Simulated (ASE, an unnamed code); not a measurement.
## How settings change the result for 1/2<111> screw dislocation dipole in a Li-Ta solid solution (120 atoms)

Aim: see how far forces, energy and pressure of 1/2<111> screw dislocation dipole in a Li-Ta solid solution (120 atoms) move when the settings change, and what each change costs. A setting counts as converged where the r.m.s. difference of forces stays under 1 % of the r.m.s. force.

Calculated with the unnamed code; Kohn-Sham DFT, PBE, PAW (set soft_2), plane waves.

**1. Set-up**

The cell holds 120 atoms: 90 Li and 30 Ta. Its edges and angles: a = 33.890 Å, b = 24.504 Å, c = 2.995 Å, α = 93.5°, β = 90.0°, γ = 90.0°. It derives from Li and Ta. Bcc Li lattice (a = 3.4589 Å, the value set for the mixture), x, y, z along [11-2], [-110], [111], 4 x 5 x 1 period; two opposite 1/2<111> screw dislocations along z, half a cell apart on one glide plane, laid by the isotropic elastic field summed over images, cell tilted by half the Burgers vector; 30 of 120 Li sites given to Ta at random (lattice constant by Vegard's rule between Li and Ta); not relaxed, displaced by a Gaussian of 0.02 Å.

Limits known from the start: The cell is under 6 Å thick along one periodic direction, so every atom has periodic images of itself close by, which move with it. The host structure and its lattice constant were typed by rule, without a check against the phase diagram. No spin–orbit coupling is included, so levels derived from the heavy atoms are approximate.

**2. Plane-wave single point**

The first run fixes the reference, at a cutoff of 420 eV.

input.yaml

```yaml
crystal:
  lattice:
    - [33.89016, 0.0, 0.0]
    - [0.0, 24.45812, -1.49775]
    - [0.0, 0.0, 2.9955]
  atoms:
    - { symbol: Li, position: [0.87596, 0.0995, 0.17495] }
    - { symbol: Li, position: [0.9577, 0.10071, 0.48339] }
    - { symbol: Li, position: [0.75103, 0.99938, 0.16387] }
    - { symbol: Li, position: [0.83319, 0.0012, 0.4742] }
    - { symbol: Li, position: [0.91648, 0.99969, 0.82208] }
    - { symbol: Ta, position: [0.87435, 0.29986, 0.19459] }
    - { symbol: Ta, position: [0.95836, 0.30048, 0.4973] }
    - { symbol: Ta, position: [0.75068, 0.20074, 0.27475] }
    - { symbol: Ta, position: [0.83386, 0.19944, 0.55108] }
    - { symbol: Li, position: [0.91611, 0.19978, 0.85439] }
    - { symbol: Li, position: [0.62459, 0.09968, 0.24399] }
    - { symbol: Li, position: [0.70783, 0.09945, 0.56161] }
    - { symbol: Li, position: [0.79101, 0.10019, 0.88005] }
    - { symbol: Ta, position: [0.50044, 0.99984, 0.16945] }
    - { symbol: Li, position: [0.58289, 0.00138, 0.50868] }
    - { symbol: Li, position: [0.66629, 0.00016, 0.85031] }
    - { symbol: Ta, position: [0.87507, 0.5005, 0.10637] }
    - { symbol: Ta, position: [0.95813, 0.49907, 0.45126] }
    - { symbol: Li, position: [0.74988, 0.40048, 0.43264] }
    - { symbol: Ta, position: [0.83388, 0.40023, 0.53157] }
    - { symbol: Ta, position: [0.91622, 0.40102, 0.82605] }
    - { symbol: Li, position: [0.62482, 0.3004, 0.43548] }
    - { symbol: Ta, position: [0.709, 0.30124, 0.72894] }
    - { symbol: Li, position: [0.79084, 0.29882, 0.93993] }
    - { symbol: Ta, position: [0.50009, 0.20072, 0.352] }
    - { symbol: Li, position: [0.58214, 0.19975, 0.68265] }
    - { symbol: Li, position: [0.6668, 0.20062, 0.98359] }
    - { symbol: Li, position: [0.37488, 0.10015, 0.2449] }
    - { symbol: Li, position: [0.45845, 0.1001, 0.58462] }
    - { symbol: Li, position: [0.54189, 0.1001, 0.9322] }
    - { symbol: Li, position: [0.25071, 0.00015, 0.1564] }
    - { symbol: Li, position: [0.33296, 0.00035, 0.50088] }
    - { symbol: Li, position: [0.41646, 4.0e-05, 0.83541] }
    - { symbol: Li, position: [0.87541, 0.69963, 0.08001] }
    - { symbol: Li, position: [0.95857, 0.70049, 0.42172] }
    - { symbol: Li, position: [0.7501, 0.60061, 0.93279] }
    - { symbol: Li, position: [0.83318, 0.60003, 0.36341] }
    - { symbol: Li, position: [0.91685, 0.60069, 0.75045] }
    - { symbol: Li, position: [0.62521, 0.49893, 0.70632] }
    - { symbol: Li, position: [0.70738, 0.50092, 0.0882] }
    - { symbol: Li, position: [0.79165, 0.49937, 0.68178] }
    - { symbol: Li, position: [0.50116, 0.39848, 0.58026] }
    - { symbol: Li, position: [0.58429, 0.40028, 0.89523] }
    - { symbol: Ta, position: [0.66718, 0.39985, 0.21265] }
    - { symbol: Li, position: [0.37427, 0.30045, 0.42572] }
    - { symbol: Li, position: [0.45797, 0.30043, 0.77555] }
    - { symbol: Li, position: [0.54214, 0.30004, 0.11904] }
    - { symbol: Ta, position: [0.24994, 0.20071, 0.25511] }
    - { symbol: Ta, position: [0.33365, 0.20011, 0.63583] }
    - { symbol: Li, position: [0.41703, 0.20019, 0.00779] }
    - { symbol: Li, position: [0.12482, 0.09801, 0.178] }
    - { symbol: Li, position: [0.20962, 0.10036, 0.52502] }
    - { symbol: Ta, position: [0.29159, 0.0999, 0.88535] }
    - { symbol: Li, position: [0.99934, 0.99958, 0.13846] }
    - { symbol: Ta, position: [0.08348, 0.99976, 0.48304] }
    - { symbol: Ta, position: [0.16656, 0.00081, 0.81982] }
    - { symbol: Li, position: [0.87629, 0.89845, 0.11497] }
    - { symbol: Li, position: [0.95887, 0.90207, 0.45721] }
    - { symbol: Li, position: [0.75003, 0.79981, 0.06379] }
    - { symbol: Li, position: [0.83316, 0.80056, 0.41266] }
    - { symbol: Ta, position: [0.91592, 0.80026, 0.77039] }
    - { symbol: Li, position: [0.62576, 0.69991, 0.93266] }
    - { symbol: Li, position: [0.70867, 0.7002, 0.30917] }
    - { symbol: Li, position: [0.79162, 0.70095, 0.69648] }
    - { symbol: Ta, position: [0.50112, 0.60091, 0.8213] }
    - { symbol: Li, position: [0.58237, 0.60049, 0.15906] }
    - { symbol: Li, position: [0.66715, 0.60085, 0.52044] }
    - { symbol: Li, position: [0.37549, 0.49954, 0.72936] }
    - { symbol: Li, position: [0.45755, 0.49856, 0.02152] }
    - { symbol: Li, position: [0.54114, 0.49908, 0.37732] }
    - { symbol: Li, position: [0.24981, 0.3989, 0.30078] }
    - { symbol: Li, position: [0.33299, 0.39899, 0.86716] }
    - { symbol: Li, position: [0.41703, 0.39964, 0.24113] }
    - { symbol: Li, position: [0.12508, 0.30132, 0.18895] }
    - { symbol: Li, position: [0.20925, 0.30009, 0.56557] }
    - { symbol: Li, position: [0.29311, 0.29955, 0.00863] }
    - { symbol: Li, position: [0.99959, 0.19983, 0.17272] }
    - { symbol: Li, position: [0.08345, 0.20054, 0.5224] }
    [... 36 atom lines left out ...]
    - { symbol: Li, position: [0.29141, 0.90026, 0.77377] }
    - { symbol: Li, position: [1.0e-05, 0.79986, 0.10699] }
    - { symbol: Li, position: [0.08361, 0.79904, 0.4443] }
    - { symbol: Ta, position: [0.16721, 0.79984, 0.76177] }
    - { symbol: Ta, position: [0.04125, 0.69956, 0.76653] }
    - { symbol: Li, position: [0.04155, 0.89963, 0.78724] }
kpoints:
  mp_grid: { grid: [1, 1, 7] }
hamiltonian:
  xc: pbe
scf:
  occupations: { method: methfessel_paxton, width: 0.15 }
output:
  forces: true
  stress: true
  populations: true
  dos:
    method: { smearing: { sigma: 0.15 } }
    de: 0.1
    projected: { site_lists: { Li: [Li], Ta: [Ta] } }
  eigenvalues: true
  write_density: true
  write_potential: true
  volumetric_format: npy
  elf: true
```

Started as:

```bash
dft run input.yaml --threads 4 --pin off --max-ram 8192MiB --backend cpu --events-out ev --progress --plain --runs-dir out
```

Numbers of over 12 decimals in the logs are rounded to 6 here.

What it wrote:

```text
Engine: dft, x86_64-unknown-linux-gnu
Pseudopotentials: kind: paw
Pseudopotential: Li, paw, valence charge 3, recommended cutoff 420 eV (normal), Li.paw
Pseudopotential: Ta, paw, valence charge 13, recommended cutoff 420 eV (normal), Ta.paw
[... 5 lines on functional and potentials left out ...]
Crystal: 120 atoms, lattice volume = 2482.939 Å³
Basis set: ecut = 420 eV, 48053 PW (Γ), exchange–correlation on 480×360×48 points (8 copies of the dense FFT grid, shifted against one another)
Bands: 450, of which v1, the nominal top of the filled ones, is band 330 counted from 1 (329 counted from 0)
Symmetry: 1 space group operations
Space group: P1 (ITA 1), of the structure as read, at distance tolerance 1.4e-4 Å
k-points: 4 of 7 (time reversal used)
[... 5 lines on functional and potentials left out ...]
Initial density: superposition of atomic densities (neutral atoms: chi_scale 0, normalization atom), corrected by the library's trained network
Initial wavefunctions: pseudopotential atomic-orbital guess
Functional: x = pbe(κ = 0.804, μ = 0.219515), c = pbe(β = 0.066725)
SCF iter   1: F=—  HF=-316339.592519 eV  |F-HF|=—  |Δ(HF+E_count)|=         —  Δρ=5.88e-3  dr2=3.74e1  ethr=1.77e-3  ⟨swp⟩=8.5  Hψ=8480  notcnv=0
preconditioner: auto → Kerker (q_TF=auto, 2.188 Å⁻¹)  [metal: Δε(μ)=0.008 eV  Ē_g=3.063 eV  σ=0.150 eV  W_gap=0.05  n_scr=366 (ndim 8)  ℏωp=11.5 eV  f_vac=0.000  D(μ)=111.41/eV (n_scr^D=1024)]
SCF iter   2: F=—  HF=-316339.365731 eV  |F-HF|=—  |Δ(HF+E_count)|=   2.27e-1  S|Δr|=    0.00e0  Δρ=2.44e-3  dr2=3.15e0  ethr=1.77e-3  ⟨swp⟩=1.0  Hψ=2072  notcnv=0  defer=1
SCF iter   3: F=—  HF=-316339.314767 eV  |F-HF|=—  |Δ(HF+E_count)|=   5.10e-2  S|Δr|=    0.00e0  Δρ=8.29e-4  dr2=1.66e-1  ethr=4.77e-4  ⟨swp⟩=1.0  Hψ=1540  notcnv=0  defer=1
SCF iter   4: F=—  HF=-316339.309326 eV  |F-HF|=—  |Δ(HF+E_count)|=   5.44e-3  S|Δr|=    0.00e0  Δρ=3.10e-4  dr2=3.09e-2  ethr=2.52e-5  ⟨swp⟩=1.0  Hψ=1540  notcnv=0  defer=1
SCF iter   5: F=—  HF=-316339.308746 eV  |F-HF|=—  |Δ(HF+E_count)|=   5.80e-4  S|Δr|=    0.00e0  Δρ=9.88e-5  dr2=2.15e-3  ethr=4.69e-6  ⟨swp⟩=1.0  Hψ=1540  notcnv=0  defer=1
SCF iter   6: F=—  HF=-316339.308704 eV  |F-HF|=—  |Δ(HF+E_count)|=   4.20e-5  S|Δr|=    0.00e0  Δρ=3.71e-5  dr2=2.66e-4  ethr=3.26e-7  ⟨swp⟩=1.0  Hψ=1540  notcnv=0  defer=1
SCF iter   7: F=—  HF=-316339.308667 eV  |F-HF|=—  |Δ(HF+E_count)|=   3.74e-5  S|Δr|=    0.00e0  Δρ=1.20e-5  dr2=3.41e-5  ethr=4.03e-8  ⟨swp⟩=1.5  Hψ=1556  notcnv=0  defer=1
SCF iter   8: F=—  HF=-316339.308466 eV  |F-HF|=—  |Δ(HF+E_count)|=   2.01e-4  S|Δr|=    0.00e0  Δρ=4.79e-6  dr2=4.03e-6  ethr=5.17e-9  ⟨swp⟩=2.2  Hψ=2463  notcnv=0  defer=1
SCF iter   9: F=—  HF=-316339.308466 eV  |F-HF|=—  |Δ(HF+E_count)|=   1.14e-7  S|Δr|=    0.00e0  Δρ=1.71e-6  dr2=6.03e-7  ethr=6.10e-10  ⟨swp⟩=1.2  Hψ=1541  notcnv=0  defer=1
SCF iter  10: F=-316339.308466 eV  HF=-316339.308466 eV  |F-HF|=7.75e-8  |Δ(HF+E_count)|=   1.75e-8  S|Δr|=    0.00e0  Δρ=6.03e-7  dr2=8.44e-8  ethr=1.52e-11  ⟨swp⟩=14.5  Hψ=11870  notcnv=0
SCF 1 converged in 10 iterations: F = -316339.308466 eV  dr2 = 8.44e-8
  greatest PAW one-centre occupation: 1.000 electrons in one spin orbital (limit 2), on the Li atom at site 23 (counted from 0), in its partial waves of l = 0
SCF converged after 10 iterations
Stability not checked: this state was not tested for a lower state beside it, because cold or Methfessel-Paxton smearing, or corrected tetrahedra, fill the levels in a way that the test cannot read (fill_not_monotonic; see scf.lower_state_search)
Free energy (F): -316339.308466 eV
Harris-Foulkes:  -316339.308466 eV  (|F-HF|=7.75e-8)
Internal energy: -316339.274509 eV  (E = F + TS)
E sigma→0 (E₀):  -316339.299977 eV
Entropy (-TS):   -0.033957 eV (-0.283 meV/atom)
Fermi energy:    4.579470 eV
--- Per-component energies (eV) ---
  E_band       = -15913.265620
  E_kinetic    = 12688.640355
  E_local      = -77436.664345  (includes V_loc(G=0)·N_el)
  E_nonlocal   = -2576.883347
  E_hartree    = 31524.007779
  E_xc         = -7363.746993
  E_vxc        = -7159.496543  (∫ρ·V_xc dr)
  E_paw        = -253755.912801  (= ΣΔE_a)
  E_vpaw       = -4476.880907  (= ΣTr[D̂ρ^β])
  E_aug_tail   = 0.005669  (compensation charges beyond the density's cutoff)
  E_ewald      = -19418.720825
  E_smearing   = -0.033957  (= −TS)
  E_closure    = 0.000000  (closes the sum)
  Σ components = -316339.308466   (vs F -316339.308466, Δ=0.00e0)
--- Forces (eV/Å), atoms counted from 1 ---
  atom   1  Li    -0.12837435     0.01304603    -0.11507564
  atom   2  Li     0.15846865    -0.09966839    -0.07380503
  atom   3  Li    -0.03561162    -0.03816086     0.00442413
  atom   4  Li     0.01786928    -0.01761396     0.01606505
  atom   5  Li    -0.02989046     0.01151407    -0.02144212
  atom   6  Ta     0.66545166     0.42899657    -0.18958490
  atom   7  Ta    -1.54740611     0.93684813    -0.04759666
  atom   8  Ta     0.42406548     1.33440760    -0.27910627
  atom   9  Ta    -0.66962562     0.99668263     0.37777416
  atom  10  Li     0.00182096     0.17147109     0.03441362
  atom  11  Li     0.00493096     0.02450392     0.00634839
  atom  12  Li     0.04841237     0.10817409     0.09959420
  atom  13  Li    -0.00594521     0.19614081    -0.04616786
  atom  14  Ta     0.54787949    -1.25175407     0.14848727
[...]
atom 119  Ta    -0.07969422     0.22038491     0.03588942
  atom 120  Li     0.05675675     0.05794849     0.12837798
  max |Σ_I F_I| component: 1.77e-4 eV/Å
--- Stress (GPa, compression-positive) ---
       -4.126190       0.597681       0.050220
        0.597681      -4.146872      -0.069363
        0.050220      -0.069363     -11.605424
  P = ⅓ Tr σ = -6.6262 GPa (-66.262 kbar)
--- Band table (eV) ---
  k-point 0: bands = ["-63.7034", "-63.6752", "-63.6724", "-63.6693", [... 434 levels ...], "7.5384", "7.5462", "7.5603", "7.5782", "7.6158", "7.6239", "7.6315", "7.6528", "7.6668", "7.6799", "7.7084", "7.7172"]
[...]
--- Löwdin populations: 120 sites ---
  site symbol       q [e]
     0     Li      2.8393
     1     Li      2.8135
     2     Li      2.9136
[...]
119     Li      2.8098
  spilling = 0.018262 (of n_electrons = 660.000000)
```

Wall time 5.2 min (4 threads of Intel Xeon Platinum 8488C (Sapphire Rapids), shared host); peak memory 6.8 GiB.

Reading the cycles: dr2 is the Hartree energy of the density residual (eV), the measure of convergence; HF is the Harris–Foulkes estimate of the energy, which meets the free energy F at convergence.

The program notes that it cut back its work space to fit the memory limit.

Read from the output:

```yaml
free_energy: -316339.3085 eV
free_energy_per_atom: -2636.1609 eV/atom
scf_cycles: 10
pressure: -6.626 GPa
r_m_s_force_component: 0.4631 eV/Å
longest_force: 2.655 eV/Å
fermi_energy: 4.579 eV
levels_partly_filled_by_over_2_per_cent: 51
spilling_of_the_projection: 0.01826
```

The r.m.s. force component of 0.46 eV/Å and the pressure of -6.6 GPa set the scale for the differences below.

**3. Cutoff 300 eV**

A lower cutoff means fewer plane waves; the question is what that does to the forces. It goes from 420 to 300 eV.

input.yaml, the sections that differ from step 2:

```yaml
output:
  forces: true
  stress: true
  populations: true
  dos:
    method: { smearing: { sigma: 0.1 } }
    de: 0.1
    projected: { site_lists: { Li: [Li], Ta: [Ta] } }
  eigenvalues: true
basis:
  ecutwfc: "300 eV"
# crystal, kpoints, hamiltonian, scf: as in step 2
```

What it wrote:

```text
Warning: basis.ecutwfc = 300 eV is below the records' recommended 420 eV, and the density's cutoff is lower with it unless basis.ecutrho_ratio is high enough to keep the records' density cutoff: compare with a run at a higher cutoff
[...]
Crystal: 120 atoms, lattice volume = 2482.939 Å³
Basis set: ecut = 300 eV, 29331 PW (Γ), exchange–correlation on 384×288×36 points (8 copies of the dense FFT grid, shifted against one another)
Bands: 450, of which v1, the nominal top of the filled ones, is band 330 counted from 1 (329 counted from 0)
Symmetry: 1 space group operations
[...]
k-points: 4 of 7 (time reversal used)
[...]
SCF iter   1: F=—  HF=-316338.984117 eV  |F-HF|=—  |Δ(HF+E_count)|=         —  Δρ=5.88e-3  dr2=3.74e1  ethr=1.77e-3  ⟨swp⟩=8.5  Hψ=8324  notcnv=0
[...]
SCF iter  11: F=-316338.701850 eV  HF=-316338.701850 eV  |F-HF|=3.92e-8  |Δ(HF+E_count)|=   5.30e-9  S|Δr|=    0.00e0  Δρ=3.80e-7  dr2=4.20e-8  ethr=1.52e-11  ⟨swp⟩=10.5  Hψ=6813  notcnv=0
SCF 1 converged in 11 iterations: F = -316338.701850 eV  dr2 = 4.20e-8
[...]
SCF converged after 11 iterations
[...]
Free energy (F): -316338.701850 eV
[...]
Internal energy: -316338.667977 eV  (E = F + TS)
E sigma→0 (E₀):  -316338.693382 eV
Entropy (-TS):   -0.033873 eV (-0.282 meV/atom)
Fermi energy:    4.579828 eV
[...]
--- Forces (eV/Å), atoms counted from 1 ---
  atom   1  Li    -0.12833760     0.01321939    -0.11516309
  atom   2  Li     0.15812542    -0.09944937    -0.07400660
  atom   3  Li    -0.03573816    -0.03810145     0.00444868
  atom   4  Li     0.01787450    -0.01752528     0.01590237
  atom   5  Li    -0.02977344     0.01150282    -0.02133225
  atom   6  Ta     0.66539291     0.42889619    -0.18806917
  atom   7  Ta    -1.54763826     0.93661727    -0.04811605
  atom   8  Ta     0.42590305     1.33237588    -0.27738882
  atom   9  Ta    -0.67111682     0.99454904     0.37558341
  atom  10  Li     0.00151203     0.17096360     0.03452121
  atom  11  Li     0.00471576     0.02455108     0.00635189
  atom  12  Li     0.04837083     0.10806566     0.09983579
  atom  13  Li    -0.00591767     0.19588433    -0.04604390
  atom  14  Ta     0.54751599    -1.25067978     0.14700684
[...]
atom 119  Ta    -0.07991193     0.22041966     0.03607778
  atom 120  Li     0.05660234     0.05754781     0.12860738
  max |Σ_I F_I| component: 9.80e-5 eV/Å
--- Stress (GPa, compression-positive) ---
       -4.119522       0.597984       0.050455
        0.597984      -4.137677      -0.070722
        0.050455      -0.070722     -11.595671
  P = ⅓ Tr σ = -6.6176 GPa (-66.176 kbar)
--- Band table (eV) ---
[...]
--- Löwdin populations: 120 sites ---
  site symbol       q [e]
     0     Li      2.8391
     1     Li      2.8133
     2     Li      2.9135
[...]
119     Li      2.8096
  spilling = 0.018254 (of n_electrons = 660.000000)
```

Wall time 3.2 min (4 threads); peak memory 6 GiB.

The program notes that the cutoff lies under the one recommended for these potentials.

Forces differ from the reference by 0.67 meV/Å r.m.s., 0.14 % of their size, well within a tolerance of 1 %; the energy by +5.1 meV/atom. The setting is coarser than the default on purpose.

**4. Functional BLYP**

BLYP pairs Becke exchange with LYP correlation, a common choice for molecules and liquids; it tends to underbind solids.

This step: Kohn-Sham DFT, BLYP, PAW (set soft_2), plane waves (unnamed code).

Edit input.yaml of step 3 so:

```diff
@@ -10,3 +10,3 @@
 hamiltonian:
-  xc: pbe
+  xc: blyp
 scf:
@@ -22,3 +22 @@
   eigenvalues: true
-basis:
-  ecutwfc: "300 eV"
```

What it wrote:

```text
[...]
Crystal: 120 atoms, lattice volume = 2482.939 Å³
Basis set: ecut = 420 eV, 48053 PW (Γ), exchange–correlation on 480×360×48 points (8 copies of the dense FFT grid, shifted against one another)
Bands: 450, of which v1, the nominal top of the filled ones, is band 330 counted from 1 (329 counted from 0)
Symmetry: 1 space group operations
[...]
k-points: 4 of 7 (time reversal used)
[...]
SCF iter   1: F=—  HF=-317092.137288 eV  |F-HF|=—  |Δ(HF+E_count)|=         —  Δρ=9.20e-3  dr2=3.06e1  ethr=1.77e-3  ⟨swp⟩=8.0  Hψ=8149  notcnv=0
[...]
SCF iter  10: F=—  HF=-317091.287482 eV  |F-HF|=—  |Δ(HF+E_count)|=   2.71e-7  S|Δr|=    0.00e0  Δρ=1.46e-6  dr2=2.94e-7  ethr=2.65e-10  ⟨swp⟩=2.0  Hψ=1885  notcnv=0  defer=77
SCF iter  11: F=-317091.287482 eV  HF=-317091.287482 eV  |F-HF|=1.85e-8  |Δ(HF+E_count)|=   3.69e-8  S|Δr|=    0.00e0  Δρ=6.28e-7  dr2=4.31e-8  ethr=1.52e-11  ⟨swp⟩=10.5  Hψ=7672  notcnv=0
SCF 1 converged in 11 iterations: F = -317091.287482 eV  dr2 = 4.31e-8
[...]
SCF converged after 11 iterations
[...]
Free energy (F): -317091.287482 eV
[...]
Internal energy: -317091.253316 eV  (E = F + TS)
E sigma→0 (E₀):  -317091.278941 eV
Entropy (-TS):   -0.034166 eV (-0.285 meV/atom)
Fermi energy:    5.040271 eV
[...]
Σ components = -317091.287482   (vs F -317091.287482, Δ=0.00e0)
--- Forces (eV/Å), atoms counted from 1 ---
  atom   1  Li    -0.11546543     0.01676013    -0.10275136
  atom   2  Li     0.17079259    -0.12742897    -0.06505229
  atom   3  Li    -0.00469920    -0.04061885     0.00514181
  atom   4  Li     0.01219055    -0.03475700     0.01493498
[...]
atom 120  Li     0.05689081     0.11044670     0.12289459
  max |Σ_I F_I| component: 8.43e-6 eV/Å
--- Stress (GPa, compression-positive) ---
       -3.463161       0.555545       0.026831
        0.555545      -3.448659      -0.112573
        0.026831      -0.112573     -10.450955
  P = ⅓ Tr σ = -5.7876 GPa (-57.876 kbar)
--- Band table (eV) ---
[...]
--- Löwdin populations: 120 sites ---
  site symbol       q [e]
     0     Li      2.8289
     1     Li      2.8044
     2     Li      2.9115
[...]
119     Li      2.7986
  spilling = 0.017519 (of n_electrons = 660.000000)
```

Run time: 4.9 min. Hardware: 4 threads; peak memory 6.8 GiB; 19 min of CPU time.

Forces differ from the reference by 72 meV/Å r.m.s., 15 % of their size; the pressure by +0.84 GPa.

[end of part 1 of 2]

[Logs are printed without paths, hosts, clocks, repeated set-up lines and the standing remarks that a program may print on its own settings, such as how far it seeks lower states.]

[Hosts, paths, dates, database ids (printed as entryN), source tags and the programs' standing remarks are cut or masked in the printed files.]
